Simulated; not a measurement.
Records of electronic-structure calculations.

```cif
data_sic
_symmetry_space_group_name_H-M 'P 1'
_symmetry_Int_Tables_number 1
_cell_length_a 3.0912
_cell_length_b 3.0912
_cell_length_c 30.0000
_cell_angle_alpha 90.000
_cell_angle_beta 90.000
_cell_angle_gamma 120.000
_cell_volume 248.27
loop_
_atom_site_label
_atom_site_type_symbol
_atom_site_fract_x
_atom_site_fract_y
_atom_site_fract_z
_atom_site_occupancy
C1 C 0.66667 0.33333 0.50000 1
Si2 Si 0.33333 0.66667 0.50000 1
_calc_subject 'The honeycomb SiC monolayer between two gates'
_calc_method 'plane-wave DFT, PBE-D3(BJ), built-in PAW (and 2 further levels or steps)'
_calc_program 'unnamed code'
_calc_settings_of_one_run 'cutoff 420 eV, 90×90×1 k-mesh, Fermi-Dirac occupations, smearing width 0.02585 eV, 1 layers, stack honeycomb SiC monolayer, gates two, alike, added electrons 0, PAW set soft 2, distance from the layer to a gate 5 Å'
_calc_cost '12 runs, 10 min in all on 4 threads of Arm Neoverse V2, shared host (the runs of this entry)'
_calc_gap_with_uncharged_gates '2.56 eV'
_calc_gate_voltage_at_10x1e13_holes_per_cm2 '-4.76 V'
_calc_fermi_level_shift_at_10x1e13_holes_per_cm2 '-1.53 eV'
_calc_gate_voltage_at_10x1e13_electrons_per_cm2 '+4.39 V'
_calc_fermi_level_shift_at_10x1e13_electrons_per_cm2 '+1.31 eV'
_calc_total_capacitance_near_8x1e13_holes_per_cm2 '4.59 µF/cm²'
_calc_mean_quantum_capacitance_near_8x1e13_holes_per_cm2 '65 µF/cm²'
```

[Logs are printed without paths, hosts, clocks, repeated set-up lines and the standing remarks that a program may print on its own settings, such as how far it seeks lower states.]

[Hosts, paths, dates, database ids (printed as entryN), source tags and the programs' standing remarks are cut or masked in the printed files.]

[Maps of the electrostatic potential energy from the program leave out the sawtooth potential of an applied field or a dipole correction, so their vacuum need not be flat; planar profiles and work functions include it.]
